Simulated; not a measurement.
## BP/AlN: a barrier between doped leads

Aim: the conductance of BP/AlN at 300 K as the leads are doped. The lead is BP zinc blende(111) and the layer set into it AlN zinc blende(111), on a common net of side 3.111 Å (-3.3 % and +0.0 % against typed lattice constants near PBE's). Layer spacings come from each crystal relaxed along the normal on that net, and the joins take bond lengths estimated from both crystals. The first steps treat the bulk crystals alone.

Calculated with an electronic-structure code; PBE DFT, plane waves, PAW files, in the first sound run; inputs show where later runs differ.

## 1. Set-up

It takes space group R3m (No. 160, trigonal). The conventional cell has a = 3.111 Å, b = 3.111 Å, c = 8.063 Å, α = 90.00°, β = 90.00°, γ = 120.00°. Nearest to B lie 4 P at 1.92 to 2.02 Å. Nearest to P lie 4 B at 1.92 to 2.02 Å. Farther neighbours are not listed.

Structure file:

```cif
data_structure
_symmetry_space_group_name_H-M 'R3m:H'
_symmetry_Int_Tables_number 160
_cell_length_a 3.1110
_cell_length_b 3.1110
_cell_length_c 8.0632
_cell_angle_alpha 90.000
_cell_angle_beta 90.000
_cell_angle_gamma 120.000
_cell_volume 67.58
loop_
_atom_site_label
_atom_site_type_symbol
_atom_site_symmetry_multiplicity
_atom_site_Wyckoff_symbol
_atom_site_fract_x
_atom_site_fract_y
_atom_site_fract_z
_atom_site_occupancy
B1 B 3 a 0.00000 0.00000 0.00000 1
P1 P 3 a 0.66667 0.33333 0.08333 1
```

## 2. Relaxing along the normal, strain -0.0331, crystal BP zinc blende(111)

The crystal is held to the common net and relaxed along the normal.

Input file input.yaml:

```yaml
crystal:
  lattice:
    - [3.111, 0.0, 0.0]
    - [-1.5555, 2.6942050312, 0.0]
    - [0.0, 0.0, 8.0631591837]
  atoms:
    - { symbol: B, position: [0.0, 0.0, 0.0] }
    - { symbol: P, position: [0.0, 0.0, 0.25] }
    - { symbol: B, position: [0.3333333333, 0.6666666667, 0.3333333333] }
    - { symbol: P, position: [0.3333333333, 0.6666666667, 0.5833333333] }
    - { symbol: B, position: [0.6666666667, 0.3333333333, 0.6666666667] }
    - { symbol: P, position: [0.6666666667, 0.3333333333, 0.9166666667] }
kpoints:
  mp_grid: { grid: [8, 8, 4] }
scf:
  occupations: { method: fixed }
  max_iter: 120
hamiltonian:
  xc: pbe
output: {}
relax:
  f_tol: 0.01
  max_steps: 40
  cell: { fix: [a, b, angles] }
```

The run is started by

```console
dft run input.yaml --threads 4 --pin off --max-ram 16384MiB --backend cpu --events-out ev --progress --plain --runs-dir out
```

Numbers of over 12 decimals in the logs are rounded to 6 here.

The program printed:

```text
Engine: dft, aarch64-unknown-linux-gnu
Pseudopotentials: kind: paw
Pseudopotential: B, paw, valence charge 3, recommended cutoff 420 eV (normal), B.paw
Pseudopotential: P, paw, valence charge 5, recommended cutoff 420 eV (normal), P.paw
Functional definition: PBE
  parameter kappa = 0.804
  parameter beta = 0.066725
  exchange = pbe_x(kappa = kappa, mu = beta*pi^2/3)
  correlation = pbe_c(beta = beta)
Crystal: 6 atoms, lattice volume = 67.583 Å³
Basis set: ecut = 420 eV, 1335 PW (Γ), exchange–correlation on 48×48×108 points (8 copies of the dense FFT grid, shifted against one another)
Bands: 18, of which v1, the nominal top of the filled ones, is band 12 counted from 1 (11 counted from 0)
Symmetry: 18 space group operations
Space group: R3m (ITA 160), of the structure as read, at distance tolerance 4.1e-5 Å
k-points: 35 of 256 (time reversal used)
Non-local potential: B, projectors of the file, l = 0: 2, l = 1: 2, l = 2: 1
Non-local potential: P, projectors of the file, l = 0: 2, l = 1: 2, l = 2: 2
PAW form: soft (Blöchl's): semilocal exchange-correlation on the pseudo side does not see the compensation charge
PAW one-centre angular grid: B, 110 points (default); XC on 64 Gauss nodes
PAW one-centre angular grid: P, 110 points (default); XC on 64 Gauss nodes
Initial density: superposition of atomic densities (neutral atoms: chi_scale 0, normalization atom), corrected by the library's trained network
Initial wavefunctions: pseudopotential atomic-orbital guess
Functional: x = pbe(κ = 0.804, μ = 0.219515), c = pbe(β = 0.066725)
SCF iter   1: F=—  HF=-2737.070606 eV  |F-HF|=—  |Δ(HF+E_count)|=         —  Δρ=1.51e-3  dr2=9.24e-4  ethr=1.77e-3  ⟨swp⟩=5.1  Hψ=3239  notcnv=0  defer=104
preconditioner: auto → none  [insulator: Δε(μ)=0.975 eV  Ē_g=10.951 eV  n_scr=4 (ndim 8)  ℏωp=22.1 eV  f_vac=0.000  ε∞_Penn≈5.1]
SCF iter   2: F=—  HF=-2737.071439 eV  |F-HF|=—  |Δ(HF+E_count)|=   8.33e-4  Δρ=7.09e-4  dr2=1.87e-4  ethr=3.85e-6  ⟨swp⟩=2.2  Hψ=1384  notcnv=0  defer=135
SCF iter   3: F=—  HF=-2737.071539 eV  |F-HF|=—  |Δ(HF+E_count)|=   1.00e-4  Δρ=2.98e-4  dr2=1.94e-5  ethr=7.77e-7  ⟨swp⟩=2.1  Hψ=918  notcnv=0  defer=118
SCF iter   4: F=—  HF=-2737.071586 eV  |F-HF|=—  |Δ(HF+E_count)|=   4.74e-5  Δρ=5.66e-5  dr2=1.32e-6  ethr=8.10e-8  ⟨swp⟩=2.4  Hψ=967  notcnv=0  defer=107
iter 5 did not close the SCF: its close was put off for the readings that it lacked (scf_convergence_deferred on its scf_iter line)
SCF iter   5: F=-2737.071588 eV  HF=-2737.071588 eV  |F-HF|=2.15e-8  |Δ(HF+E_count)|=   1.30e-6  Δρ=6.61e-6  dr2=1.61e-8  ethr=5.50e-9  ⟨swp⟩=2.0  Hψ=996  notcnv=0  defer=109
SCF iter   6: F=-2737.071588 eV  HF=-2737.071588 eV  |F-HF|=8.49e-10  |Δ(HF+E_count)|=   2.70e-8  Δρ=1.37e-6  dr2=8.05e-10  ethr=6.72e-11  ⟨swp⟩=1.7  Hψ=1807  notcnv=0
SCF 1 converged in 6 iterations: F = -2737.071588 eV  dr2 = 8.05e-10
  greatest PAW one-centre occupation: 0.776 electrons in one spin orbital (limit 2), on the P atom at site 5 (counted from 0), in its partial waves of l = 0
relax step   1: F+E_penalty+E_count = -2737.07158767 eV  Δ(F+E_penalty+E_count) = +0.000e0 eV  max|allowed force component| = 4.543e-1 eV/Å  Δτ_max = 0.0000 Å  P = +8.395 GPa  Ω = 67.583 Å³  fix = [a, b, alpha, beta, gamma]  reactions: a +16.547, b +16.547 GPa  (6 SCF iters, dr2 threshold 1.00e-7 eV, accepted)
Crystal: 6 atoms, lattice volume = 66.859 Å³
Basis set: ecut = 420 eV, 1275 PW (Γ), exchange–correlation on 48×48×108 points (8 copies of the dense FFT grid, shifted against one another)
Initial density: handed on by an earlier stage of this run
Initial wavefunctions: those handed on with the density
iter 1 solved again at ethr=2.04e-5 eV; its pass at ethr=3.10e-3 eV (dr2=4.90e-3 eV) is discarded
SCF iter   1: F=—  HF=-2737.104710 eV  |F-HF|=—  |Δ(HF+E_count)|=         —  Δρ=2.63e-3  dr2=5.02e-3  ethr=2.04e-5  ⟨swp⟩=2.1  Hψ=2989  notcnv=0  defer=31
automatic band count: iteration 1 solves 15 bands in place of 18: the levels show a gap, and the empty bands left out lie too high to hold charge; the band table lists the bands solved (type scf.n_extra_bands for more)
preconditioner: auto → none  [insulator: Δε(μ)=1.000 eV  Ē_g=9.995 eV  n_scr=4 (ndim 8)  ℏωp=22.2 eV  f_vac=0.000  ε∞_Penn≈6.0]
SCF iter   2: F=—  HF=-2737.103153 eV  |F-HF|=—  |Δ(HF+E_count)|=   1.56e-3  Δρ=8.20e-4  dr2=3.45e-4  ethr=2.04e-5  ⟨swp⟩=2.3  Hψ=943  notcnv=0  defer=30
SCF iter   3: F=—  HF=-2737.103091 eV  |F-HF|=—  |Δ(HF+E_count)|=   6.17e-5  Δρ=2.72e-4  dr2=3.22e-5  ethr=1.44e-6  ⟨swp⟩=2.7  Hψ=921  notcnv=0  defer=30
SCF iter   4: F=—  HF=-2737.103094 eV  |F-HF|=—  |Δ(HF+E_count)|=   2.46e-6  Δρ=5.83e-5  dr2=1.12e-6  ethr=1.34e-7  ⟨swp⟩=2.2  Hψ=954  notcnv=0  defer=30
SCF iter   5: F=-2737.103094 eV  HF=-2737.103094 eV  |F-HF|=8.58e-9  |Δ(HF+E_count)|=   6.84e-7  Δρ=4.42e-6  dr2=6.98e-9  ethr=2.50e-9  ⟨swp⟩=4.0  Hψ=1925  notcnv=0
SCF 2 converged in 5 iterations: F = -2737.103094 eV  dr2 = 6.98e-9
  greatest PAW one-centre occupation: 0.777 electrons in one spin orbital (limit 2), on the P atom at site 5 (counted from 0), in its partial waves of l = 0
relax step   2: F+E_penalty+E_count = -2737.10309443 eV  Δ(F+E_penalty+E_count) = -3.151e-2 eV  max|allowed force component| = 3.301e-1 eV/Å  Δτ_max = 0.0023 Å  P = +10.174 GPa  Ω = 66.859 Å³  energy of the carried Pulay correction = +6.363e-4 eV  fix = [a, b, alpha, beta, gamma]  reactions: a +16.906, b +16.906 GPa  (5 SCF iters, dr2 threshold 6.00e-7 eV, accepted)
Crystal: 6 atoms, lattice volume = 66.404 Å³
iter 1 solved again at ethr=1.29e-5 eV; its pass at ethr=3.10e-3 eV (dr2=3.11e-3 eV) is discarded
SCF iter   1: F=—  HF=-2737.116302 eV  |F-HF|=—  |Δ(HF+E_count)|=         —  Δρ=2.55e-3  dr2=3.79e-3  ethr=1.29e-5  ⟨swp⟩=2.8  Hψ=3030  notcnv=0  defer=30
automatic band count: iteration 1 solves 15 bands in place of 18: the levels show a gap, and the empty bands left out lie too high to hold charge; the band table lists the bands solved (type scf.n_extra_bands for more)
preconditioner: auto → none  [insulator: Δε(μ)=0.920 eV  Ē_g=10.027 eV  n_scr=4 (ndim 8)  ℏωp=22.3 eV  f_vac=0.000  ε∞_Penn≈6.0]
SCF iter   2: F=—  HF=-2737.115141 eV  |F-HF|=—  |Δ(HF+E_count)|=   1.16e-3  Δρ=9.13e-4  dr2=3.46e-4  ethr=1.29e-5  ⟨swp⟩=2.2  Hψ=942  notcnv=0  defer=30
SCF iter   3: F=—  HF=-2737.115091 eV  |F-HF|=—  |Δ(HF+E_count)|=   5.06e-5  Δρ=2.48e-4  dr2=2.62e-5  ethr=1.44e-6  ⟨swp⟩=2.6  Hψ=913  notcnv=0  defer=30
SCF iter   4: F=—  HF=-2737.115090 eV  |F-HF|=—  |Δ(HF+E_count)|=   3.64e-7  Δρ=6.30e-5  dr2=1.35e-6  ethr=1.09e-7  ⟨swp⟩=2.7  Hψ=921  notcnv=0  defer=30
SCF iter   5: F=-2737.115091 eV  HF=-2737.115091 eV  |F-HF|=5.00e-9  |Δ(HF+E_count)|=   4.34e-7  Δρ=4.21e-6  dr2=5.23e-9  ethr=2.50e-9  ⟨swp⟩=4.0  Hψ=1925  notcnv=0
SCF 3 converged in 5 iterations: F = -2737.115091 eV  dr2 = 5.23e-9
relax step   3: F+E_penalty+E_count = -2737.11509072 eV  Δ(F+E_penalty+E_count) = -1.200e-2 eV  max|allowed force component| = 2.110e-2 eV/Å  Δτ_max = 0.0081 Å  P = +11.231 GPa  Ω = 66.404 Å³  energy of the carried Pulay correction = +1.040e-3 eV  fix = [a, b, alpha, beta, gamma]  reactions: a +16.563, b +16.563 GPa  (5 SCF iters, dr2 threshold 6.00e-7 eV, accepted)
[...]
relax step   4: F+E_penalty+E_count = -2737.11517032 eV  Δ(F+E_penalty+E_count) = -7.959e-5 eV  max|allowed force component| = 8.987e-4 eV/Å  Δτ_max = 0.0003 Å  P = +11.008 GPa  Ω = 66.484 Å³  energy of the carried Pulay correction = +9.682e-4 eV  fix = [a, b, alpha, beta, gamma]  reactions: a +16.532, b +16.532 GPa  (3 SCF iters, dr2 threshold 6.00e-7 eV, accepted)
[...]
relax step   5: F+E_penalty+E_count = -2737.11436250 eV  Δ(F+E_penalty+E_count) = +8.078e-4 eV  max|allowed force component| = 7.627e-4 eV/Å  Δτ_max = 0.0000 Å  P = +10.991 GPa  Ω = 66.484 Å³  fix = [a, b, alpha, beta, gamma]  reactions: a +16.524, b +16.524 GPa  stress off target by 7.40e-2 GPa on what of the cell is left free  SCF on the basis re-selected at this cell (its energy is not comparable with the rows above)  (5 SCF iters)
[...]
relax step   6: F+E_penalty+E_count = -2737.11437435 eV  Δ(F+E_penalty+E_count) = -1.186e-5 eV  max|allowed force component| = 8.038e-5 eV/Å  Δτ_max = 0.0000 Å  P = +11.022 GPa  Ω = 66.474 Å³  energy of the carried Pulay correction = +9.432e-6 eV  fix = [a, b, alpha, beta, gamma]  reactions: a +16.532, b +16.532 GPa  (3 SCF iters, dr2 threshold 1.37e-8 eV, accepted)
iter 1 solved again at ethr=3.10e-7 eV; its pass at ethr=3.10e-3 eV (dr2=7.44e-5 eV) is discarded
SCF iter   1: F=—  HF=-2737.114362 eV  |F-HF|=—  |Δ(HF+E_count)|=         —  Δρ=3.84e-6  dr2=5.78e-9  ethr=3.10e-7  ⟨swp⟩=3.1  Hψ=4871  notcnv=0  defer=135
eigensolver tolerance schedule: the retry pair's looser diagonalisation over-reported the residual by 12865.39 of it (diagonalisation noise at an unbounded share of the residual, at the tolerance the schedule requests for it); recorded, not acted on — ethr = c·dr2/N_el stays at c = 1.0e-1
preconditioner: auto → none  [insulator: Δε(μ)=0.926 eV  Ē_g=11.054 eV  n_scr=4 (ndim 8)  ℏωp=22.3 eV  f_vac=0.000  ε∞_Penn≈5.1]
SCF iter   2: F=—  HF=-2737.114364 eV  |F-HF|=—  |Δ(HF+E_count)|=   2.74e-6  Δρ=1.94e-6  dr2=1.15e-9  ethr=2.41e-11  ⟨swp⟩=3.3  Hψ=1285  notcnv=0  defer=118
SCF iter   3: F=-2737.114364 eV  HF=-2737.114364 eV  |F-HF|=9.09e-13  |Δ(HF+E_count)|=  6.70e-10  Δρ=3.54e-7  dr2=5.64e-11  ethr=1.00e-12  ⟨swp⟩=3.0  Hψ=2447  notcnv=0
SCF 7 converged in 3 iterations: F = -2737.114364 eV  dr2 = 5.64e-11
relax step   7: F+E_penalty+E_count = -2737.11436444 eV  Δ(F+E_penalty+E_count) = +9.918e-6 eV  max|allowed force component| = 6.569e-5 eV/Å  Δτ_max = 0.0000 Å  P = +11.022 GPa  Ω = 66.474 Å³  fix = [a, b, alpha, beta, gamma]  reactions: a +16.533, b +16.533 GPa  stress off target by 1.07e-4 GPa on what of the cell is left free  SCF on the basis re-selected at this cell (its energy is not comparable with the rows above)  (3 SCF iters)
basis re-selected at this cell: Δ(F+E_penalty+E_count) = +9.918e-6 eV, ΔP = +0.000 GPa vs the last step (what re-selecting the basis moved, of the pressure what is left beyond the Pulay correction that the steps carried, after the strain that the cell walked since its last selection, with what the two solves' SCF thresholds leave and, on support functions, any second-order correction that the steps lacked; it is no m [...]
SCF converged after 3 iterations
Free energy (F): -2737.114364 eV
Harris-Foulkes:  -2737.114364 eV  (|F-HF|=9.09e-13)
Internal energy: -2737.114364 eV  (E = F + TS)
E sigma→0 (E₀):  -2737.114364 eV
Fermi energy:    10.149662 eV
--- Per-component energies (eV) ---
  E_band       = 79.365901
  E_kinetic    = 373.292622
  E_local      = -192.619703  (includes V_loc(G=0)·N_el)
  E_nonlocal   = 136.194699
  E_hartree    = 49.296502
  E_xc         = -287.282955
  E_vxc        = -305.110020  (∫ρ·V_xc dr)
  E_paw        = -1944.321649  (= ΣΔE_a)
  E_vpaw       = -30.984683  (= ΣTr[D̂ρ^β])
  E_aug_tail   = 0.000001  (compensation charges beyond the density's cutoff)
  E_ewald      = -871.673882
  E_smearing   = -0.000000  (= −TS)
  E_closure    = 0.000000  (closes the sum)
  Σ components = -2737.114364   (vs F -2737.114364, Δ=0.00e0)
--- Forces (eV/Å), atoms counted from 1 ---
  atom   1  B      0.00000000     0.00000000     0.00006563
  atom   2  P      0.00000000    -0.00000000    -0.00006575
  atom   3  B      0.00000000     0.00000000     0.00006563
  atom   4  P      0.00000000    -0.00000000    -0.00006575
  atom   5  B     -0.00000000     0.00000000     0.00006563
  atom   6  P      0.00000000    -0.00000000    -0.00006575
  max |Σ_I F_I| component: 3.75e-7 eV/Å
--- Stress (GPa, compression-positive) ---
       16.532598       0.000000       0.000000
       -0.000000      16.532598      -0.000000
        0.000000      -0.000000      -0.000107
  P = ⅓ Tr σ = 11.0217 GPa (110.217 kbar)
--- Relaxed structure (5 steps of the walk, 5 accepted, 2 SCFs on fresh bases) ---
  F+E_penalty+E_count = -2737.11436444 eV   max|allowed force component| = 6.569e-5 eV/Å   (the final SCF, on the basis selected at the relaxed cell)
  cell:  # Å, volume = 66.4735 Å³
    - [3.111000, 0, 0]
    - [-1.555500, 2.694205, 0]
    - [0, 0, 7.930819]
  atoms:
    - { symbol: B, position: [4.144140445720644e-19, 0, 0.00124724] }
    - { symbol: P, position: [-4.1441404457206435e-19, 0, 0.248753] }
    - { symbol: B, position: [0.333333, 0.666667, 0.334581] }
    - { symbol: P, position: [0.333333, 0.666667, 0.582086] }
    - { symbol: B, position: [0.666667, 0.333333, 0.667914] }
    - { symbol: P, position: [0.666667, 0.333333, 0.915419] }
```

Elapsed: 5 s, on 4 threads of Arm Neoverse V2, shared host; peak memory 0.4 GiB; 18 s of CPU time.

Relaxation path:

| step | energy less that of the first step (eV) | largest force component (eV/Å) | pressure (GPa) | volume (Å³) |
| --- | --- | --- | --- | --- |
| 1 | 0.0000 | 0.4543 | 8.40 | 67.58 |
| 2 | -0.0315 | 0.3301 | 10.17 | 66.86 |
| 3 | -0.0435 | 0.0211 | 11.23 | 66.40 |
| 4 | -0.0436 | 0.0009 | 11.01 | 66.48 |
| 5* | -0.0428 | 0.0008 | 10.99 | 66.48 |
| 6 | -0.0428 | 0.0001 | 11.02 | 66.47 |
| 7* | -0.0428 | 0.0001 | 11.02 | 66.47 |

Relaxation steps marked * repeat the geometry before them on a plane-wave basis chosen anew for their cell, so energy and pressure can jump there.

The run keeps the 18 symmetry operations that it works with, so distortions that break them were not tested.

| conventional cell, symmetrised | before | after | change |
| --- | --- | --- | --- |
| a (Å) | 3.111 | 3.111 | +0.0 % |
| b (Å) | 3.111 | 3.111 | +0.0 % |
| c (Å) | 8.063 | 7.931 | -1.6 % |
| volume (Å³/atom) | 11.26 | 11.08 | -1.6 % |

Final coordinates:

```xyz
6
Lattice="3.1110 0.0000 0.0000 -1.5555 2.6942 0.0000 0.0000 0.0000 7.9308" Properties=species:S:1:pos:R:3 pbc="T T T"
B     0.0000    0.0000    0.0099
P     0.0000    0.0000    1.9728
B     0.0000    1.7961    2.6535
P     0.0000    1.7961    4.6164
B     1.5555    0.8981    5.2971
P     1.5555    0.8981    7.2600
```

This step gave:

| Property | Result |
| --- | --- |
| free energy | -2737.1144 eV |
| Fermi energy | 10.15 eV |
| pressure | 11.02 GPa |

The relaxation ends with a largest force component of 6.6e-5 eV/Å.

## 3. The bulk crystal and its band edges, strain -0.0331, crystal BP zinc blende(111)

The band edges of this cell are searched, off the mesh as well.

Input file input.yaml:

```yaml
crystal:
  lattice:
    - [3.111, 0.0, 0.0]
    - [-1.5555, 2.6942050312, 0.0]
    - [0.0, 0.0, 7.9308186858]
  atoms:
    - { symbol: B, position: [0.0, 0.0, 0.0012472389] }
    - { symbol: P, position: [0.0, 0.0, 0.2487527611] }
    - { symbol: B, position: [0.3333333333, 0.6666666667, 0.3345805722] }
    - { symbol: P, position: [0.3333333333, 0.6666666667, 0.5820860944] }
    - { symbol: B, position: [0.6666666667, 0.3333333333, 0.6679139056] }
    - { symbol: P, position: [0.6666666667, 0.3333333333, 0.9154194278] }
kpoints:
  mp_grid: { grid: [12, 12, 4] }
  band_path: { path: [VBM, CBM], npoints: 24 }
scf:
  occupations: { method: fixed }
  max_iter: 120
hamiltonian:
  xc: pbe
output:
  eigenvalues: true
checkpoint:
  write: BP.run
  compress: false
  write_wavefunctions: false
```

The program printed:

```text
[...]
Crystal: 6 atoms, lattice volume = 66.474 Å³
Basis set: ecut = 420 eV, 1275 PW (Γ)
Bands: 18, of which v1, the nominal top of the filled ones, is band 12 counted from 1 (11 counted from 0)
Symmetry: 18 space group operations
[...]
k-points: 69 of 576 (time reversal used)
[...]
SCF iter   1: F=—  HF=-2737.117760 eV  |F-HF|=—  |Δ(HF+E_count)|=         —  Δρ=1.58e-3  dr2=1.03e-3  ethr=1.77e-3  ⟨swp⟩=5.0  Hψ=6332  notcnv=0  defer=227
[...]
SCF iter   6: F=-2737.118694 eV  HF=-2737.118694 eV  |F-HF|=8.76e-10  |Δ(HF+E_count)|=   4.60e-9  Δρ=2.13e-6  dr2=2.98e-9  ethr=1.73e-10  ⟨swp⟩=7.8  Hψ=6869  notcnv=0
SCF 1 converged in 6 iterations: F = -2737.118694 eV  dr2 = 2.98e-9
[...]
NSCF: frozen V_eff on 34 k-points
[...]
SCF converged after 6 iterations
Free energy (F): -2737.118694 eV
[...]
Internal energy: -2737.118694 eV  (E = F + TS)
E sigma→0 (E₀):  -2737.118694 eV
Fermi energy:    10.148985 eV
[...]
--- Band table (eV; the first three rows and the last of 69) ---
  k-point 0: bands = [... 8 lower, 8.7730, 9.7099, 10.1490, 10.1490, 12.9744, 13.7247, 13.7247, 14.7038, ... 2 higher]
  k-point 1: bands = [... 8 lower, 9.1098, 9.1098, 9.9558, 9.9558, 13.6507, 13.9944, 13.9944, 14.6642, ... 2 higher]
  k-point 2: bands = [... 8 lower, 9.5379, 9.5379, 9.5379, 9.5379, 14.3904, 14.3904, 14.5613, 14.5613, ... 2 higher]
  k-point 68: bands = [... 8 lower, 4.1273, 5.7959, 5.7959, 5.7959, 14.1741, 14.1741, 14.1741, 15.4612, ... 2 higher]
```

Run time: 6.5 s. Hardware: 4 threads; peak memory 0.39 GiB.

This step gave:

- free energy: -2737.1187 eV
- gap on the k-mesh: 0.9263 eV
- gap on path: 0.9223 eV, by band count; negative where bands overlap
- edge places on path: 0, 1.071 1/A along the path

The electronic bands at the labelled points (eV, zero at the Fermi level (highest filled level under fixed occupations); v1 is the highest filled band, c1 the lowest empty one):

| point | v4 | v3 | v2 | v1 | c1 | c2 | c3 | c4 |
| --- | --- | --- | --- | --- | --- | --- | --- | --- |
| VBM | -1.38 | -0.44 | 0.00 | 0.00 | 2.83 | 3.58 | 3.58 | 4.55 |
| halfway | -3.11 | -1.99 | -1.47 | -1.18 | 2.51 | 3.57 | 3.97 | 4.29 |
| CBM | -4.17 | -3.07 | -2.94 | -2.49 | 0.92 | 1.75 | 2.98 | 3.54 |

The searched edges give 0.922 eV, against 0.926 eV on the mesh.

(Continued in part 2 of 3.)

[Logs are printed without paths, hosts, clocks, repeated set-up lines and the standing remarks that a program may print on its own settings, such as how far it seeks lower states.]

[Hosts, paths, dates, database ids (printed as entryN), source tags and the programs' standing remarks are cut or masked in the printed files.]
